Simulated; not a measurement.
Records of electronic-structure calculations.

## Molecular dynamics of Ge(111) slab, H on both faces (54 atoms)

The cell holds 54 atoms: 36 Ge and 18 H. Its edges and angles: a = 12.002 Å, b = 12.002 Å, c = 19.143 Å, α = 90.0°, β = 90.0°, γ = 120.0°. It derives from Ge (diamond-structure). diamond-structure Ge (a = 5.658 A), (111) slab of 4 atomic planes, 3 x 3 surface cells, H on the broken bonds of both faces, 12 A of vacuum; displaced by a Gaussian of 0.02 A. Regions: slab, 36 atoms (36 Ge); hydrogen, 18 atoms (18 H). Vacuum lies along c.

* method: Kohn-Sham DFT, RPBE, PAW (set soft_2), plane waves
* program: unnamed code
* settings of one run: cutoff 420 eV, 1×1×1 k-mesh, fixed occupations, threads 4, repeats 1×1×1
* cost: 3 runs, 27 min in all on 4 threads of Arm Neoverse V2, shared host (the runs of this entry)
* notes: One k-point samples the zone, so gaps and level spacings can miss the band edges. The program’s warnings: xc potential rough in thin density. The run spans 0.10 ps, too short for its means to be equilibrium values.
* mean temperature, second half: 230.6 K
* temperature swing, second half: 44.12 K
* slope of the conserved energy against time, by least squares: 0 meV/atom/ps
* free energy per atom: -2872.2363 eV/atom
* r.m.s. force component: 0.5817 eV/Å
* spacing of highest filled and lowest empty level: 0.8285 eV
* potential in mid-vacuum, over the Fermi level: 4.113 eV
* wall time of the 3 DFT runs: 27 min

Over the second half of 101 fs the temperature averages 231 K, falling from about 276 to 185 K (means over the first and last quarter of that half). The conserved energy stays within 0.028 meV/atom, peak to peak. The mean temperature of 231 K lies well off the 400 K of the input: without a thermostat, part of the starting kinetic energy flows into potential energy (about half from a start near a minimum).

[Hosts, paths, dates, database ids (printed as entryN), source tags and the programs' standing remarks are cut or masked in the printed files.]
